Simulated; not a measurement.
# O in Al(111), 2x2: scattering by a point defect

How strong a scatterer is O in Al(111), 2x2, and does relaxation matter?

Main program and level: unnamed code; plane-wave DFT, PBE, PAW files; ballistic transport by layer matching (Landauer), zero bias; PAW set soft_1, in the first sound run; inputs show where later runs differ.

Report form: the programs' logs are mostly left out.

### 1. The structure

The cell holds 45 atoms: 44 Al and 1 O. Its edges and angles: a = 5.725 Å, b = 5.725 Å, c = 25.761 Å, α = 86.8°, β = 93.2°, γ = 120.0°. It derives from Al. Regions: lead, 24 atoms (24 Al); scattering region, 21 atoms (20 Al and 1 O). The structure is stacked along c, and the current runs across the ab planes.

### 2. Transmission at ideal sites

The defect sits in one plane of the supercell, all atoms on ideal sites; the layers about the cell's end are the lead. The mesh across the current, 12×12, is finer than the density's, because channels open and close sharply across the zone. Energies from -0.1 to 0.1 eV in steps of 0.05 eV are too few for the program's thermal sum, so it prints no conductance; for a metal the transmission near the Fermi level serves, at a fraction of the cost.

input.yaml

```yaml
crystal:
  lattice:
    - [5.7246940741, 0.0, 0.0]
    - [-2.862347037, 4.957730497, 0.0]
    - [-1.4311735185, 0.8262884162, 25.7080622609]
  atoms:
    - { symbol: Al, position: [0.0075757576, 0.9924242424, 0.0454545455] }
    - { symbol: Al, position: [0.0075757576, 0.4924242424, 0.0454545455] }
    - { symbol: Al, position: [0.5075757576, 0.9924242424, 0.0454545455] }
    - { symbol: Al, position: [0.5075757576, 0.4924242424, 0.0454545455] }
    - { symbol: Al, position: [0.1893939394, 0.3106060606, 0.1363636364] }
    - { symbol: Al, position: [0.1893939394, 0.8106060606, 0.1363636364] }
    - { symbol: Al, position: [0.6893939394, 0.3106060606, 0.1363636364] }
    - { symbol: Al, position: [0.6893939394, 0.8106060606, 0.1363636364] }
[... 33 atom lines left out ...]
    - { symbol: Al, position: [0.3257575758, 0.1742424242, 0.9545454545] }
    - { symbol: Al, position: [0.3257575758, 0.6742424242, 0.9545454545] }
    - { symbol: Al, position: [0.8257575758, 0.1742424242, 0.9545454545] }
    - { symbol: Al, position: [0.8257575758, 0.6742424242, 0.9545454545] }
kpoints:
  mp_grid: { grid: [5, 5, 1] }
hamiltonian:
  xc: pbe
  pseudopotentials: { kind: paw, paw: { folder: soft_1 } }
scf:
  occupations: { method: fermi_dirac, width: 0.1 }
output:
  transmission: { leads: [[0, 4]], kmesh: [12, 12], e_range: [-0.1, 0.1], de: 0.05 }
  write_potential: true
  write_density: true
  volumetric_format: npy
  elf: true
```

Launch:

```console
> dft run input.yaml --threads 4 --pin off --max-ram 15360MiB --backend cpu --events-out ev --progress --plain --runs-dir out
```

Run time: 5.7 min. Hardware: 4 threads of Arm Neoverse V1, shared host; peak memory 2.2 GiB; 21 min of CPU time.

Numbers from this step:

```
free energy                                    : -24216.6942 eV
energy at zero smearing                        : -24216.3593 eV
Fermi energy                                   : 8.095 eV
cell area                                      : 28.38 Å²
transmission per spin nearest the Fermi level  : 4.005
open channels per spin nearest the Fermi level : 5.590
step of the lead's potential                   : 11.6 meV
```

Per spin. Transmission, zone mean against energy, zero at the Fermi level:

```csv
energy (eV),"transmission, zone mean"
-0.1000,4.06
-0.0500,4.10
0.0000,4.01
0.0500,4.02
0.1000,4.16
```

Per spin. Open channels, zone mean, lead against energy, zero at the Fermi level:

```
energy (eV)  open channels, zone mean, lead
    -0.1000                            5.51
    -0.0500                            5.59
     0.0000                            5.59
     0.0500                            5.51
     0.1000                            5.67
```

Transmission over k1 and k2. At 0.0000 eV from the Fermi level.

Values, 12 rows by 12 columns:
```
3.37 4.75 4.22 4.26 4.26 3.58 4.74 3.36 2.21 3.16 3.16 2.21
3.61 4.22 3.17 5.38 5.40 5.38 3.17 4.21 3.56 3.16 2.35 3.16
3.14 4.26 5.38 2.95 5.37 5.38 2.95 5.39 4.26 3.12 3.16 3.16
3.61 4.26 5.40 5.37 5.09 3.24 5.09 5.37 5.40 4.26 3.56 2.21
3.36 3.58 5.38 5.38 3.24 4.80 4.80 3.25 5.37 5.39 4.21 3.36
3.03 4.74 3.17 2.95 5.09 4.80 4.87 4.80 5.09 2.95 3.17 4.74
3.36 3.36 4.21 5.39 5.37 3.25 4.80 4.80 3.24 5.38 5.38 3.58
3.61 2.21 3.56 4.26 5.40 5.37 5.09 3.24 5.09 5.37 5.40 4.26
3.14 3.16 3.16 3.12 4.26 5.39 2.95 5.38 5.37 2.95 5.38 4.26
3.61 3.16 2.35 3.16 3.56 4.21 3.17 5.38 5.40 5.38 3.17 4.22
3.37 2.21 3.16 3.16 2.21 3.36 4.74 3.58 4.26 4.26 4.22 4.75
3.02 3.37 3.61 3.14 3.61 3.36 3.03 3.36 3.61 3.14 3.61 3.37
```
Columns: k1 (b1) from -0.5 to 0.417; rows upwards: k2 (b2) from -0.5 to 0.417.

Open channels over k1 and k2. At 0.0000 eV from the Fermi level.

Ten even steps from '0' (3.00) to '9' (7.00):
```
577997750220
572999275202
299599599222
599995999950
579959959975
272599999527
557995995997
505999959999
222299599599
520257299927
502205779977
255255255255
```
Columns: k1 (b1) from -0.5 to 0.417; rows upwards: k2 (b2) from -0.5 to 0.417.

ELF in the ca plane at fractional y = 0.242, with atoms of Al and O within 0.2 Å of it. It is the smooth field of the valence electrons, not physical close to the nuclei.

Values, 8 rows by 16 columns, each cell a mean:
```
0.24 0.57 0.62 0.50 0.49 0.57 0.54 0.60 0.47 0.56 0.61 0.53 0.40 0.53 0.59 0.41
0.54 0.42 0.51 0.57 0.43 0.23 0.57 0.54 0.33 0.42 0.54 0.40 0.17 0.57 0.57 0.32
0.57 0.31 0.45 0.58 0.40 0.21 0.57 0.57 0.40 0.52 0.59 0.52 0.38 0.51 0.60 0.51
0.51 0.48 0.57 0.53 0.51 0.55 0.55 0.55 0.40 0.44 0.56 0.51 0.58 0.43 0.58 0.60
0.24 0.57 0.62 0.50 0.49 0.56 0.58 0.36 0.45 0.36 0.51 0.56 0.39 0.53 0.59 0.41
0.55 0.42 0.52 0.57 0.43 0.23 0.66 0.34 0.67 0.58 0.44 0.47 0.15 0.58 0.57 0.32
0.57 0.31 0.46 0.58 0.40 0.22 0.66 0.34 0.70 0.52 0.49 0.56 0.37 0.52 0.60 0.51
0.52 0.48 0.57 0.53 0.51 0.54 0.58 0.37 0.31 0.31 0.53 0.52 0.58 0.43 0.58 0.60
```
Columns run along c (16.0 Å, from fractional 0.21 to 0.83 of the cell), rows up along a (5.7 Å). Atoms in or near the plane, at fractional coordinates: Al at (0.41, 0.23), Al at (0.41, 0.73), Al at (0.68, 0.28), Al at (0.68, 0.78), O at (0.55, 0.26).

Electrostatic potential energy in the ca plane at fractional y = 0.242, with atoms of Al and O within 0.2 Å of it. With pseudopotentials it is smooth inside the atoms' cores, unlike the true potential.

Ten even steps from '0' (-10 eV) to '9' (10 eV), each cell a mean:
```
01027875578998788873115786324787523589877899
00037876678874246886557898767884032168988999
21368988889731312788889999989972398148999999
77789998899616960699999999999972386158988999
98999999999615851688889999878884111378877898
87789998889731114887557887545787645789766788
42368987788875458874115775202689888899755788
00037876578998889973004775102688766789866788
01037876578987668875235666435786211378888899
00158987788852114887664103678873275158998999
54689998899613741788871000688972498148998999
88899999998517961688871001678873153168988899
88899998899613522787665114656886312589876788
65689988789852126885335776313788777899755688
10158876678987778873004775102689878899766788
```
Columns run along c (16.0 Å, from fractional 0.21 to 0.83 of the cell; values clipped at the 3rd and 97th percentile), rows up along a (5.7 Å). Atoms in or near the plane, at fractional coordinates: Al at (0.41, 0.23), Al at (0.41, 0.73), Al at (0.68, 0.28), Al at (0.68, 0.78), O at (0.55, 0.26).

Valence density in the ca plane at fractional y = 0.242, with atoms of Al and O within 0.2 Å of it. It is the smooth field of the valence electrons, not physical close to the nuclei.

Values in e/Å³, 8 rows by 16 columns, each cell a mean:
```
0.2 0.2 0.2 0.2 0.2 0.2 0.2 0.2 0.2 0.2 0.2 0.2 0.2 0.2 0.2 0.2
0.2 0.2 0.2 0.2 0.2 0.1 0.2 0.2 0.1 0.2 0.2 0.2 0.1 0.2 0.2 0.1
0.2 0.1 0.2 0.2 0.2 0.1 0.2 0.2 0.2 0.2 0.2 0.2 0.2 0.2 0.2 0.2
0.2 0.2 0.2 0.2 0.2 0.2 0.2 0.2 0.2 0.2 0.2 0.2 0.2 0.2 0.2 0.2
0.2 0.2 0.2 0.2 0.2 0.2 0.2 0.2 0.5 0.4 0.2 0.2 0.2 0.2 0.2 0.2
0.2 0.2 0.2 0.2 0.2 0.1 0.2 0.3 4.1 1.6 0.2 0.2 0.1 0.2 0.2 0.1
0.2 0.1 0.2 0.2 0.2 0.1 0.2 0.2 2.4 0.9 0.2 0.2 0.2 0.2 0.2 0.2
0.2 0.2 0.2 0.2 0.2 0.2 0.2 0.2 0.3 0.2 0.2 0.2 0.2 0.2 0.2 0.2
```
Columns run along c (16.0 Å, from fractional 0.21 to 0.83 of the cell), rows up along a (5.7 Å). Atoms in or near the plane, at fractional coordinates: Al at (0.41, 0.23), Al at (0.41, 0.73), Al at (0.68, 0.28), Al at (0.68, 0.78), O at (0.55, 0.26).

Over the solved energies the transmission per spin lies between 4.01 and 4.16, out of 5.57 channels of the lead on average (up to 5.67).

### 3. Resistance at ideal sites

This step: plane-wave DFT, PBE, PAW files; ballistic transport by layer matching (Landauer), zero bias; area resistance of the defect plane and resistivity an atomic per cent; PAW set soft_1.

Numbers from this step:

* area resistance: 0.2477 fΩ m²
* T over the leads' mean channel count: 0.7267
* resistivity per at.% scaled from this dense plane, with the factor 3/4 for isotropic scattering: 3.180 µΩ cm

Averaged over the energies near the Fermi level, 72.7 % of the channels pass, which makes 0.248 fΩ m².

By hand, with T and the leads' channels N averaged over the energies near the Fermi level: RA = A (h/2e²)(1/T − 1/N) = 28.38×10⁻²⁰ m² × 12 906 Ω × (1/4.042 − 1/5.562) = 0.248 fΩ m². Per atomic per cent: RA × A / V_atom × 0.01 × 3/4 = 3.18 µΩ cm, with the host's V_atom = 16.58 Å³.

### 4. Relaxing the neighbours

The neighbours of the defect are let go while the lead's layers stay on their sites, since a lead must repeat to 0.01 Å.

This step: plane-wave DFT, PBE, PAW files; relaxation with the lead's layers held; PAW set soft_1.

input.yaml: that of step 2 with these lines changed.

```diff
@@ -58,7 +58,6 @@
   occupations: { method: fermi_dirac, width: 0.1 }
-output:
-  transmission: { leads: [[0, 4]], kmesh: [12, 12], e_range: [-0.1, 0.1], de: 0.05 }
-  write_potential: true
-  write_density: true
-  volumetric_format: npy
-  elf: true
+relax:
+  f_tol: 0.03
+  max_steps: 40
+  constraints:
+    - { sites: [0, 1, 2, 3, 4, 5, 6, 7, 8, 9, 10, 11, 33, 34, 35, 36, 37, 38, 39, 40, 41, 42, 43, 44] }
```

Wall time 58 s (4 threads); peak memory 2 GiB.

The steps of the relaxation:

```csv
step,energy less that of the first step (eV),largest force component (eV/Å)
1,0.0000,0.7014
2,-0.1385,0.2780
3,-0.1796,0.0412
4,-0.1807,0.0051
```

The atoms that moved most (Å):

```
atom      dx      dy      dz  length
Al21   0.036  -0.021  -0.069   0.081
Al22   0.000   0.042  -0.065   0.077
Al23  -0.037  -0.022  -0.065   0.077
Al26  -0.035   0.020   0.058   0.071
Al28   0.037   0.021   0.054   0.069
Al25   0.001  -0.043   0.054   0.069
Al20   0.006  -0.004  -0.039   0.039
Al27   0.001   0.000  -0.036   0.037
```

Numbers from this step:

| Quantity | Value |
| --- | --- |
| free energy | -24216.8730 eV |
| energy at zero smearing | -24216.5359 eV |
| Fermi energy | 8.088 eV |

The largest force component on a free atom ends at 0.0051 eV/Å, under the tolerance of 0.03, after 4 steps.

### 5. Transmission after relaxation, relaxed yes

The transmission is solved again on the relaxed atoms.

This step: plane-wave DFT, PBE, PAW files; ballistic transport by layer matching (Landauer), zero bias; PAW set soft_1.

input.yaml

```yaml
crystal:
  lattice:
    - [5.7246940741, 0.0, 0.0]
    - [-2.862347037, 4.957730497, 0.0]
    - [-1.4311735185, 0.8262884162, 25.7080622609]
  atoms:
    - { symbol: Al, position: [0.0075757576, 0.9924242424, 0.0454545455] }
    - { symbol: Al, position: [0.0075757576, 0.4924242424, 0.0454545455] }
    - { symbol: Al, position: [0.5075757576, 0.9924242424, 0.0454545455] }
    - { symbol: Al, position: [0.5075757576, 0.4924242424, 0.0454545455] }
    - { symbol: Al, position: [0.1893939394, 0.3106060606, 0.1363636364] }
    - { symbol: Al, position: [0.1893939394, 0.8106060606, 0.1363636364] }
    - { symbol: Al, position: [0.6893939394, 0.3106060606, 0.1363636364] }
    - { symbol: Al, position: [0.6893939394, 0.8106060606, 0.1363636364] }
[... 33 atom lines left out ...]
    - { symbol: Al, position: [0.3257575758, 0.1742424242, 0.9545454545] }
    - { symbol: Al, position: [0.3257575758, 0.6742424242, 0.9545454545] }
    - { symbol: Al, position: [0.8257575758, 0.1742424242, 0.9545454545] }
    - { symbol: Al, position: [0.8257575758, 0.6742424242, 0.9545454545] }
kpoints:
  mp_grid: { grid: [5, 5, 1] }
hamiltonian:
  xc: pbe
  pseudopotentials: { kind: paw, paw: { folder: soft_1 } }
scf:
  occupations: { method: fermi_dirac, width: 0.1 }
output:
  transmission:
    leads: [[0, 4]]
    kmesh: [10, 10]
    e_range: [-0.05, 0.05]
    de: 0.05
  write_potential: true
  write_density: true
  volumetric_format: npy
```

Run time: 4.7 min. Hardware: 4 threads; peak memory 2 GiB; 15 min of CPU time.

This step gave:

- free energy: -24216.8749 eV
- energy at zero smearing: -24216.5379 eV
- transmission per spin nearest the Fermi level: 3.955
- open channels per spin nearest the Fermi level: 5.59
- step of the lead's potential: 22.1 meV

Per spin. The transmission, zone mean by energy, zero at the Fermi level:

```
energy (eV)  transmission, zone mean
    -0.0500                     3.82
     0.0000                     3.96
     0.0500                     3.98
```

Transmission over k1 and k2. At 0.0000 eV from the Fermi level.

Values, 10 rows by 10 columns:
```
3.36 4.75 4.63 4.54 4.63 4.76 3.36 2.25 2.87 2.26
3.10 4.63 3.38 5.22 5.21 3.37 4.62 3.10 2.87 2.87
3.11 4.54 5.22 4.85 5.02 4.85 5.21 4.54 3.10 2.25
3.36 4.63 5.21 5.02 3.45 3.45 5.02 5.21 4.62 3.36
2.83 4.76 3.37 4.85 3.45 4.65 3.45 4.85 3.37 4.76
3.36 3.36 4.62 5.21 5.02 3.45 3.45 5.02 5.21 4.63
3.11 2.25 3.10 4.54 5.21 4.85 5.02 4.85 5.22 4.54
3.10 2.87 2.87 3.10 4.62 3.37 5.21 5.22 3.38 4.63
3.36 2.26 2.87 2.25 3.36 4.76 4.63 4.54 4.63 4.75
2.83 3.36 3.10 3.11 3.36 2.83 3.36 3.11 3.10 3.36
```
Columns: k1 (b1) from -0.5 to 0.4; rows upwards: k2 (b2) from -0.5 to 0.4.

Over the solved energies the transmission per spin lies between 3.82 and 3.98, out of 5.49 channels of the lead on average (up to 5.59).

### 6. Resistance after relaxation

This step: plane-wave DFT, PBE, PAW files; ballistic transport by layer matching (Landauer), zero bias; area resistance of the defect plane and resistivity an atomic per cent; PAW set soft_1.

This step gave:

- area resistance: 0.2671 fΩ m²
- T over the leads' mean channel count: 0.7141
- resistivity per at.% scaled from this dense plane, with the factor 3/4 for isotropic scattering: 3.429 µΩ cm

Averaged over the energies near the Fermi level, 71.4 % of the channels pass, which makes 0.267 fΩ m², against 0.248 on ideal sites.

### 7. The same junction, with changed settings

The run is repeated with changed settings as a check of sensitivity.

This step: plane-wave DFT, PBE, PAW files; ballistic transport by layer matching (Landauer), zero bias; changed: output.transmission.temperature = 600.0, output.transmission.kmesh = [18, 18]; PAW set soft_1.

input.yaml

```yaml
crystal:
  lattice:
    - [5.7246940741, 0.0, 0.0]
    - [-2.862347037, 4.957730497, 0.0]
    - [-1.4311735185, 0.8262884162, 25.7080622609]
  atoms:
    - { symbol: Al, position: [0.0075757576, 0.9924242424, 0.0454545455] }
    - { symbol: Al, position: [0.0075757576, 0.4924242424, 0.0454545455] }
    - { symbol: Al, position: [0.5075757576, 0.9924242424, 0.0454545455] }
    - { symbol: Al, position: [0.5075757576, 0.4924242424, 0.0454545455] }
    - { symbol: Al, position: [0.1893939394, 0.3106060606, 0.1363636364] }
    - { symbol: Al, position: [0.1893939394, 0.8106060606, 0.1363636364] }
    - { symbol: Al, position: [0.6893939394, 0.3106060606, 0.1363636364] }
    - { symbol: Al, position: [0.6893939394, 0.8106060606, 0.1363636364] }
[... 33 atom lines left out ...]
    - { symbol: Al, position: [0.3257575758, 0.1742424242, 0.9545454545] }
    - { symbol: Al, position: [0.3257575758, 0.6742424242, 0.9545454545] }
    - { symbol: Al, position: [0.8257575758, 0.1742424242, 0.9545454545] }
    - { symbol: Al, position: [0.8257575758, 0.6742424242, 0.9545454545] }
kpoints:
  mp_grid: { grid: [5, 5, 1] }
hamiltonian:
  xc: pbe
  pseudopotentials: { kind: paw, paw: { folder: soft_1 } }
scf:
  occupations: { method: fermi_dirac, width: 0.1 }
output:
  transmission:
    leads: [[0, 4]]
    kmesh: [18, 18]
    e_range: [-0.1, 0.1]
    de: 0.05
    temperature: 600.0
  write_potential: true
  write_density: true
  volumetric_format: npy
```

Elapsed: 12 min, on 4 threads; peak memory 2.2 GiB; 44 min of CPU time.

This step gave:

| Quantity | Value |
| --- | --- |
| free energy | -24216.6942 eV |
| energy at zero smearing | -24216.3593 eV |
| Fermi energy | 8.095 eV |
| transmission per spin nearest the Fermi level | 4.083 |
| open channels per spin nearest the Fermi level | 5.485 |
| step of the lead's potential | 11.6 meV |

Per spin. Transmission, zone mean against energy, zero at the Fermi level:

| energy (eV) | transmission, zone mean |
| --- | --- |
| -0.1000 | 4.00 |
| -0.0500 | 4.04 |
| 0.0000 | 4.08 |
| 0.0500 | 4.11 |
| 0.1000 | 4.19 |

With the changed settings the transmission per spin nearest the Fermi level moves by 1.9 % from the earlier run's 4.01.

### 8. Results

```
share of channels that pass, rigid                                : 0.727
area resistance, rigid                                            : 0.248 fΩ m²
resistivity per at.% from the area resistance, times 3/4, rigid   : 3.18 µΩ cm
share of channels that pass, relaxed                              : 0.714
area resistance, relaxed                                          : 0.267 fΩ m²
resistivity per at.% from the area resistance, times 3/4, relaxed : 3.43 µΩ cm
```

What this shows: The plane of defects adds 0.27 fΩ m². Scaled to one atomic per cent that is 4.6 µΩ cm as it stands and 3.4 with the factor 3/4 for isotropic scattering on a spherical Fermi surface; with the reflection in place of the resistance taken as linear in the density it would be 2.4. These are rough estimates of the dilute value, not bounds. One O in each 2x2 cell reflects 29 % of the lead's channels. The relaxed cell differs by 7.8 % in resistance; between the two runs the lead's own channel count goes from 5.56 to 5.49, so sampling may have a part in it. The defects form a dense periodic sheet that scatters coherently, unlike a dilute random alloy. T and N are means over the solved energies nearest the Fermi level.

[Logs are printed without paths, hosts, clocks, repeated set-up lines and the standing remarks that a program may print on its own settings, such as how far it seeks lower states.]

[Hosts, paths, dates, database ids (printed as entryN), source tags and the programs' standing remarks are cut or masked in the printed files.]
